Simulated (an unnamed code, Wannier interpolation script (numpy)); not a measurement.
## Is 2H ZrS2 monolayer topological?

Do the filled bands of 2H ZrS2 monolayer carry a topological index?

Main program and level: unnamed code; PBE, plane waves, spinors with spin–orbit coupling.

This is a report of a sequence of runs, with most program output left out.

### Step 1. The structure

The cell holds 3 atoms: 1 Zr and 2 S. Its edges and angles: a = 3.567 Å, b = 3.567 Å, c = 16.630 Å, α = 90.0°, β = 90.0°, γ = 120.0°. own sheet built from covalent radii, 13 A of vacuum; start for a relaxation. Vacuum lies along c.

 

### Step 2. Coarse relaxation

The built sheet is only a guess, so atoms and in-plane cell are relaxed first, cheaply: no spin–orbit coupling and a coarse mesh. The height of the cell is held.

Input file input.yaml:

```yaml
crystal:
  lattice:
    - [3.5672, 0.0, 0.0]
    - [-1.7836, 3.089286, 0.0]
    - [0.0, 0.0, 16.63]
  atoms:
    - { symbol: Zr, position: [0.0, 0.0, 0.5] }
    - { symbol: S, position: [0.33333333, 0.66666667, 0.60903524] }
    - { symbol: S, position: [0.33333333, 0.66666667, 0.39096476] }
kpoints:
  mp_grid: { grid: [6, 6, 1] }
scf:
  occupations: { method: fermi_dirac, width: 0.05 }
  max_iter: 100
  lower_state_search: "off"
hamiltonian:
  xc: pbe
  pseudopotentials: { kind: paw, paw: { folder: soft_1 } }
relax:
  adjacent_minimum: "off"
  f_tol: 0.05
  max_steps: 40
  cell: { fix: [c, alpha, beta] }
```

On the command line:

```bash
$ dft run input.yaml --threads 4 --pin off --max-ram 10240MiB --backend cpu --events-out ev --progress --plain --runs-dir out
```

Elapsed: 3 s, on 4 threads of Intel Xeon Platinum 8375C at 2.90GHz (Ice Lake), shared host; peak memory 0.47 GiB; 9.6 s of CPU time.

Relaxation path:

```
step  energy less that of the first step (eV)  largest force component (eV/Å)  pressure (GPa)  volume (Å³)
   1                                   0.0000                          2.7529           -3.98       183.26
   2                                  -0.6902                          0.6090           -0.72       182.76
   3                                  -0.7157                          0.1781            0.32       183.62
   4                                  -0.7180                          0.0080           -0.01       184.14
  5*                                  -0.7180                          0.0079           -0.01       184.14
```

Relaxation steps marked * repeat the geometry before them on a plane-wave basis chosen anew for their cell, so energy and pressure can jump there.

Forces are held to the 12 operations that the run works with; a distortion that breaks them can't arise in this run.

| cell as run | before | after | change |
| --- | --- | --- | --- |
| a (Å) | 3.567 | 3.576 | +0.2 % |
| b (Å) | 3.567 | 3.576 | +0.2 % |

The atoms that moved most (Å, along periodic axes as changes of fractional coordinates times the final cell, across vacuum about the mean position):

```csv
atom,dx,dy,dz,length
S2,0.000,0.000,-0.241,0.241
S3,0.000,0.000,0.241,0.241
```

The relaxed structure:

```
Zr S
1.0
     3.57567    0.00000    0.00000
    -1.78784    3.09662    0.00000
     0.00000    0.00000   16.63000
Zr S
1 2
Direct
  0.00000 0.00000 0.50000
  0.33333 0.66667 0.59454
  0.33333 0.66667 0.40546
```

### Step 3. Relaxation

A finer mesh and a tighter force limit carry the relaxation on; a new start also renews the basis for the changed cell.

input.yaml, the sections that differ from step 2:

```yaml
crystal:
  lattice:
    - [3.5756714498, 0.0, 0.0]
    - [-1.7878357249, 3.0966223111, 0.0]
    - [0.0, 0.0, 16.63]
  atoms:
    - { symbol: Zr, position: [0.0, 0.0, 0.5] }
    - { symbol: S, position: [0.3333333333, 0.6666666667, 0.5945392626] }
    - { symbol: S, position: [0.3333333333, 0.6666666667, 0.4054607374] }
kpoints:
  mp_grid: { grid: [8, 8, 1] }
relax:
  adjacent_minimum: "off"
  f_tol: 0.01
  max_steps: 60
  cell: { fix: [c, alpha, beta] }
# scf, hamiltonian: as in step 2
```

Run time: 1.8 s. Hardware: 4 threads; peak memory 0.47 GiB; 5.7 s of CPU time.

Little changed from the start: no atom moved by 0.005 Å and no cell edge by 0.1 %.

### Step 4. SCF on spinors, the unnamed code

Spin–orbit coupling can change the order of the bands, so the run uses two-component states.

Input file input.yaml:

```yaml
crystal:
  lattice:
    - [3.5756714498, 0.0, 0.0]
    - [-1.7878357249, 3.0966223111, 0.0]
    - [0.0, 0.0, 16.63]
  atoms:
    - { symbol: Zr, position: [0.0, 0.0, 0.5] }
    - { symbol: S, position: [0.3333333333, 0.6666666667, 0.5945392626] }
    - { symbol: S, position: [0.3333333333, 0.6666666667, 0.4054607374] }
kpoints:
  mp_grid: { grid: [7, 7, 1] }
  band_path:
    path:
      - [0.0, 0.0, 0.0]
      - [0.5, 0.0, 0.0]
      - [0.3333333333, 0.3333333333, 0.0]
      - [0.0, 0.0, 0.0]
    npoints: 15
scf:
  occupations: { method: fermi_dirac, width: 0.05 }
  n_extra_bands: 14
  max_iter: 120
  lower_state_search: "off"
hamiltonian:
  xc: pbe
  pseudopotentials: { kind: paw_fr, paw: { folder: soft_1 } }
magnetization:
  noncollinear: true
  spin_orbit: true
output:
  write_bands: true
  eigenvalues: true
checkpoint:
  write: ck
```

The job ended after 11 s (4 threads; peak memory 0.82 GiB; 40 s of CPU time).

Numbers from this step:

```
Fermi energy                      : -1.344 eV
gap, the smaller of mesh and path : 0.973 eV
```

The run, held to time reversal, converged; its Fermi energy lies at -1.34 eV on this program's zero.

### Step 5. Topological invariants

The run restarts from the converged density, follows the filled states over planes of the zone, and reads parities where the symmetry of the state allows it.

input.yaml, the sections that differ from step 4:

```yaml
kpoints:
  mp_grid: { grid: [7, 7, 1] }
checkpoint:
  read: ck
output:
  topological_invariants: true
# crystal, scf, hamiltonian, magnetization: as in step 4
```

Wall time 9.8 s (4 threads); peak memory 0.83 GiB; 36 s of CPU time.

Planes of the zone:

```csv
normal,place,result
b3,centre,ν = 0
```

The Z₂ index is 0: no edge states are protected by time reversal.

### Step 6. Outcome

```json
{"direct gap between filled and empty bands": "open", "Z₂ index of the sheet": "0"}
```

The Z₂ index is 0: no edge states are protected by time reversal.

[Logs and program files are shortened in this print: banners, set-up blocks, solver, clock and traceback lines can be left out without a mark of their own.]

[Logs are printed without paths, hosts, clocks, repeated set-up lines and the standing remarks that a program may print on its own settings, such as how far it seeks lower states.]

[Hosts, paths, dates, database ids (printed as entryN), source tags and the programs' standing remarks are cut or masked in the printed files.]

[Where a cell is said to come from a database of computed structures, the database is the Materials Project.]

[Lattice constants of own cells that a recipe calls measured were typed without a cited source.]
